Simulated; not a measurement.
# Screened interactions in TaO2 (1T sheet), part 2 of 2

How strongly is the local Coulomb interaction screened in TaO2 (1T sheet)?

Non-magnetic PBE, then constrained RPA, plane waves, PAW.

So far. Step 3 (Constrained RPA: Ta t2g, bands v1 to c2, 6×6×1 mesh …): On the Ta t2g shell, screening brings the on-site interaction from 11.1 eV down to U = 4.34 eV.

### Step 4. Constrained RPA: Ta t2g + anion p, bands v7 to c2, 6×6×1 mesh, medium accuracy

Level of this step: constrained RPA on PBE, plane waves, PAW.

Input file input.yaml:

```yaml
crystal:
  lattice:
    - [2.14945948, -2.14945948, 0.0]
    - [-2.14945948, 0.0, -2.14945948]
    - [16.6235821, 16.6235821, -16.6235821]
  atoms:
    - { symbol: Ta, position: [0.0, 0.0, 0.3211981356] }
    - { symbol: O, position: [0.3333333333, 0.6666666667, 0.3602235692] }
    - { symbol: O, position: [0.6666666667, 0.3333333333, 0.282172702] }
  periodic: [true, true, false]
kpoints:
  mp_grid: { grid: [9, 9, 1] }
hamiltonian:
  xc: pbe
scf:
  occupations: { method: gaussian, width: 0.08 }
  n_extra_bands: 19
  max_iter: 150
  lower_state_search: "off"
output:
  crpa:
    kmesh: [6, 6, 1]
    target_bands: [v7, c2]
    projections:
      - { species: Ta, l: d, shell: 5, orbitals: [dxz, dyz, dxy] }
      - { species: O, l: p, shell: 2 }
  local_orbitals:
    kmesh: [12, 12, 1]
    orbitals:
      - { species: Ta, l: d, shell: 5, orbitals: [dxz, dyz, dxy] }
      - { species: O, l: p, shell: 2 }
    window: { bands: [v7, c2] }
    seedname: lo
```

Run with:

```bash
> dft run input.yaml --threads 8 --pin off --max-ram 14745MiB --backend cpu --events-out ev --progress --plain --runs-dir out
```

Numbers of over 12 decimals in the logs are rounded to 6 here.

What it wrote:

```text
[...]
Crystal: 3 atoms, lattice volume = 230.412 Å³
Basis set: ecut = 420 eV, 4465 PW (Γ)
Bands: 32, of which v1, the nominal top of the filled ones, is band 13 counted from 1 (12 counted from 0)
Symmetry: 12 space group operations
[...]
k-points: 12 of 81
[...]
SCF iter   1: F=—  HF=-11069.091454 eV  |F-HF|=—  |Δ(HF+E_count)|=         —  Δρ=2.93e-3  dr2=1.32e-2  ethr=1.77e-3  ⟨swp⟩=11.7  Hψ=2996  notcnv=0  defer=81
[...]
SCF iter   6: F=-11069.092104 eV  HF=-11069.092104 eV  |F-HF|=2.04e-8  |Δ(HF+E_count)|=   9.13e-7  Δρ=4.68e-6  dr2=5.78e-8  ethr=4.00e-10  ⟨swp⟩=23.9  Hψ=4089  notcnv=0
SCF 1 converged in 6 iterations: F = -11069.092104 eV  dr2 = 5.78e-8
[...]
cRPA screening: q 1/36
cRPA screening: q 2/36
cRPA screening: q 6/36 (q-point 3)
cRPA screening: q 10/36 (q-point 4)
cRPA screening: q 12/36 (q-point 8)
cRPA screening: q 14/36 (q-point 9)
cRPA screening: q 18/36 (q-point 10)
cRPA screening: q 22/36 (q-point 11)
cRPA screening: q 26/36 (q-point 12)
cRPA screening: q 28/36 (q-point 15)
cRPA screening: q 30/36 (q-point 16)
cRPA screening: q 34/36 (q-point 17)
cRPA screening: q 36/36 (q-point 22)
SCF converged after 6 iterations
Free energy (F): -11069.092104 eV
[...]
Internal energy: -11069.084272 eV  (E = F + TS)
E sigma→0 (E₀):  -11069.088188 eV
Entropy (-TS):   -0.007832 eV (-2.611 meV/atom)
Fermi energy:    -5.090724 eV
[...]
--- Band table (eV; the first three rows and the last of 12) ---
  k-point 0: bands = [... 9 lower, -9.6430, -9.1504, -9.1504, -4.9496, -4.9496, -3.4696, -2.3453, -0.4667, ... 15 higher]
  k-point 1: bands = [... 9 lower, -9.8047, -9.3898, -9.3732, -5.0283, -4.6119, -3.4344, -1.8340, -0.7695, ... 15 higher]
  k-point 2: bands = [... 9 lower, -10.9529, -9.7441, -9.1181, -5.2797, -3.8601, -3.3129, -1.2593, -0.2776, ... 15 higher]
  k-point 11: bands = [... 9 lower, -10.5069, -10.5069, -9.8828, -4.1473, -3.6380, -3.6380, 0.5965, 0.5965, ... 15 higher]
  the weakly bound empty levels are not read free of the cell's end (no_gap_told)
[...]
χ-basis size per q: N_G = 793..846
[...]
Each shell's averages of U are screened by what lies outside the whole window alone: parameters of one model of all the shells.
    Site 0, 5D, 3 of 5 d orbitals (Wannier functions 1, 2, 3; wannier90's mr 2, 3, 5):
      screened: U = 6.6584 eV, U' = 5.8002 eV, J = 0.4367 eV
      screened, to within: U = 2.0e-2 eV, U' = 2.0e-2 eV, J = 7.6e-4 eV
      bare: V = 12.9740 eV, V' = 11.8738 eV, J = 0.5719 eV
    Site 1, 2P, 3 of 3 p orbitals (Wannier functions 4, 5, 6; wannier90's mr 1, 2, 3):
      screened: U = 8.5532 eV, U' = 7.0906 eV, J = 0.7015 eV
      screened, to within: U = 4.0e-2 eV, U' = 4.0e-2 eV, J = 1.2e-3 eV
      bare: V = 18.6808 eV, V' = 16.7834 eV, J = 0.9213 eV
    Site 2, 2P, 3 of 3 p orbitals (Wannier functions 7, 8, 9; wannier90's mr 1, 2, 3):
      screened: U = 8.5532 eV, U' = 7.0906 eV, J = 0.7015 eV
      screened, to within: U = 4.0e-2 eV, U' = 4.0e-2 eV, J = 1.2e-3 eV
      bare: V = 18.6808 eV, V' = 16.7834 eV, J = 0.9213 eV
[...]
```

Elapsed: 85 s, on 8 threads of Arm Neoverse V2, shared host; peak memory 2.3 GiB.

Numbers from this step:

```
U                                                 : 6.658 eV
U prime (inter-orbital)                           : 5.800 eV
J                                                 : 0.4367 eV
bare V                                            : 12.97 eV
bare J                                            : 0.5719 eV
stated bound on U                                 : 0.01908 eV
U over bare V                                     : 0.5132
electrons in the window                           : 13.00
head of the constrained inverse dielectric matrix : 0.8234
least eigenvalue of the projection's overlap      : 0.6469
target functions                                  : 9
bands in the sums                                 : 30
r.m.s. miss of the model bands                    : 1.50e-4 eV
width of the target bands                         : 11.36 eV
weight of the projected orbitals in the window    : 0.9567
```

On the Ta t2g shell, screening brings the on-site interaction from 13.0 eV down to U = 6.66 eV.

Kanamori averages over each shell's functions. Crpa shells, by row:

```csv
site,element,shell,orbitals,U (eV),U' (eV),J (eV),bare V (eV),bare V' (eV),bare J (eV),bound on U (eV)
1,Ta,5D,3,6.658,5.8,0.4367,12.97,11.87,0.5719,0.01908
2,O,2P,3,8.553,7.091,0.7015,18.68,16.78,0.9213,0.03987
3,O,2P,3,8.553,7.091,0.7015,18.68,16.78,0.9213,0.03987
```

Density-density elements U_iijj, eV. U matrix, by row:

```csv
orbital,Ta1 dxz,Ta1 dyz,Ta1 dxy,O2 pz,O2 px,O2 py,O3 pz,O3 px,O3 py
Ta1 dxz,6.658,5.8,5.8,4.173,3.704,3.641,3.375,3.375,3.749
Ta1 dyz,5.8,6.658,5.8,4.173,3.641,3.704,3.704,3.641,4.173
Ta1 dxy,5.8,5.8,6.658,3.749,3.375,3.375,3.641,3.704,4.173
O2 pz,4.173,4.173,3.749,8.553,7.091,7.091,3.131,3.001,3.187
O2 px,3.704,3.641,3.375,7.091,8.553,7.091,3.001,2.876,3.001
O2 py,3.641,3.704,3.375,7.091,7.091,8.553,3.187,3.001,3.131
O3 pz,3.375,3.704,3.641,3.131,3.001,3.187,8.553,7.091,7.091
O3 px,3.375,3.641,3.704,3.001,2.876,3.001,7.091,8.553,7.091
O3 py,3.749,4.173,4.173,3.187,3.001,3.131,7.091,7.091,8.553
```

Exchange elements U_ijji, eV. J matrix, by row:

```csv
orbital,Ta1 dxz,Ta1 dyz,Ta1 dxy,O2 pz,O2 px,O2 py,O3 pz,O3 px,O3 py
Ta1 dxz,-,0.437,0.437,0.114,0.053,0.011,0.006,0.006,0.027
Ta1 dyz,0.437,-,0.437,0.114,0.011,0.053,0.053,0.011,0.114
Ta1 dxy,0.437,0.437,-,0.027,0.006,0.006,0.011,0.053,0.114
O2 pz,0.114,0.114,0.027,-,0.701,0.701,0.003,0.001,0.006
O2 px,0.053,0.011,0.006,0.701,-,0.701,0.001,0.001,0.001
O2 py,0.011,0.053,0.006,0.701,0.701,-,0.006,0.001,0.003
O3 pz,0.006,0.053,0.011,0.003,0.001,0.006,-,0.701,0.701
O3 px,0.006,0.011,0.053,0.001,0.001,0.001,0.701,-,0.701
O3 py,0.027,0.114,0.114,0.006,0.001,0.003,0.701,0.701,-
```

Projected local orbitals of the target window. Electronic bands along the path, in eV, zero at the Fermi level; # counts the bands kept:

```csv
point,#3,#4,#5,#6,#7,#8,#9
Γ,-7.24,-4.55,-4.06,-4.06,0.14,0.14,1.62
halfway,-6.72,-6.04,-4.71,-4.03,-0.26,1.44,1.83
M,-5.94,-5.90,-4.62,-4.51,-0.72,2.47,2.73
halfway,-5.82,-5.55,-5.48,-4.58,-0.03,2.02,2.16
K,-6.80,-5.42,-5.42,-4.79,0.94,1.45,1.45
halfway,-6.75,-5.67,-5.36,-4.03,0.34,0.70,2.38
Γ,-7.24,-4.55,-4.06,-4.06,0.14,0.14,1.62
```

The same for Kohn-Sham, solved directly:

```csv
point,#3,#4,#5,#6,#7,#8,#9
Γ,-7.24,-4.55,-4.06,-4.06,0.14,0.14,1.62
M,-5.94,-5.90,-4.62,-4.51,-0.72,2.47,2.73
K,-6.80,-5.42,-5.42,-4.79,0.94,1.45,1.45
Γ,-7.24,-4.55,-4.06,-4.06,0.14,0.14,1.62
```

The first set of electronic bands as a text plot (rows in eV, shown from -8.0 to 1.5 only):

```
    1.3 |       ****                    *****
    0.9 |     **                        **********  *****
    0.5 |   **                       ***       *******   ****
    0.1 |*******                   **                 ***********
   -0.3 |       ******          ***
   -0.7 |             **********
   -1.1 |
   -1.5 |
   -1.9 |
   -2.3 |
   -2.7 |
   -3.1 |
   -3.5 |
   -3.9 |*      ****                                *****       *
   -4.3 | ******    ****                       *****     *******
   -4.7 |*****  *******************************          ********
   -5.0 |     **                ***                   ***
   -5.4 |               **        *************************
   -5.8 |       **  ****  ***********        *****  **
   -6.2 |         **      **         *       *****
   -6.6 |         ****************    *******     ****
   -7.0 | **********              ******************************
   -7.4 |*********                    ***  **********************
   -7.8 |*****    ****              **                     ******
         Γ                   M           K                      Γ
```

Onsite levels, by row:

```csv
orbital,level less Fermi level (eV)
Ta1 dxz,-0.4564
Ta1 dyz,-0.4564
Ta1 dxy,-0.4564
O2 pz,-5.205
O2 px,-5.205
O2 py,-5.205
O3 pz,-5.205
O3 px,-5.205
O3 py,-5.205
```

Largest distinct elements between sites. Hoppings, by row:

```csv
from,to,cell,distance (Å),t (eV)
Ta1 dxy,O3 px,0 0 0,2.084,1.507
Ta1 dxz,Ta1 dxz,0 -1 0,3.04,-0.9323
O2 pz,O3 pz,-1 -1 0,4.168,0.8324
Ta1 dxy,Ta1 dyz,0 1 0,3.04,0.3599
Ta1 dxy,Ta1 dxy,0 -1 0,3.04,0.3074
Ta1 dxz,O2 px,0 -1 0,2.084,0.2419
O2 px,O3 px,1 1 0,4.168,-0.1832
O3 py,O2 py,0 -1 0,2.851,0.1342
Ta1 dxy,O2 px,-2 -1 0,4.777,0.1318
O2 px,O3 pz,-1 0 0,2.851,0.1233
O3 py,O2 pz,-1 -1 0,4.168,0.1133
Ta1 dxz,Ta1 dxz,0 2 0,6.08,0.0853
```

### Step 5. The windows together

Times are wall times on 8 threads of Arm Neoverse V2, shared host, good to a factor of about two.

```csv
target,bands,functions,width (eV),bare V (eV),U (eV),U′ (eV),J (eV),U/V,time
Ta t2g,v1–c2,3,3.45,11.08,4.34,3.71,0.30,0.39,23 s
Ta t2g + anion p,v7–c2,9,11.36,12.97,6.66,5.80,0.44,0.51,85 s
```

### Step 6. Outcome

```json
{
 "Ta t2g": "U 4.34 eV, U′ 3.71 eV, J 0.30 eV, bare V 11.1 eV",
 "Ta t2g + anion p": "U 6.66 eV, U′ 5.80 eV, J 0.44 eV, bare V 13.0 eV",
 "method": "constrained RPA on non-magnetic PBE, 6×6×1 mesh, static; search for lower states off"
}
```

For Ta t2g, screening cuts the on-site interaction from 11.08 eV to 4.34 eV (39 %), while J goes only from 0.42 eV to 0.30 eV: the monopole is screened far more than the multipoles. U − 2J differs from U′ by +0.01 eV, so the Kanamori relation holds well. U is 1.3 times the width of the target bands. With the window Ta t2g + anion p U becomes 6.66 eV and the bare V 12.97 eV, so U/V goes from 0.39 to 0.51. The parent state is non-magnetic and the interaction static (zero frequency); U depends on the window and the orbitals, so it belongs to this model alone. The bands cross the Fermi level under this constraint, which need not be the crystal's state: magnetic order, correlation or a lattice distortion may open a gap. Spin-orbit coupling, which is strong for atoms this heavy, is left out. A window that holds the anion p bands defines a model with explicit ligands; its U belongs to that model and is not the U of DFT+U.

[Paths, hosts, dates, memory and timing lines, banners, echoed tables and standing remarks are left out of the program output.]

[Logs are printed without paths, hosts, clocks, repeated set-up lines and the standing remarks that a program may print on its own settings, such as how far it seeks lower states.]

[Runs of the session that timed out or met a known fault of the program may be left out.]

[Hosts, paths, dates, database ids (printed as entryN), source tags and the programs' standing remarks are cut or masked in the printed files.]
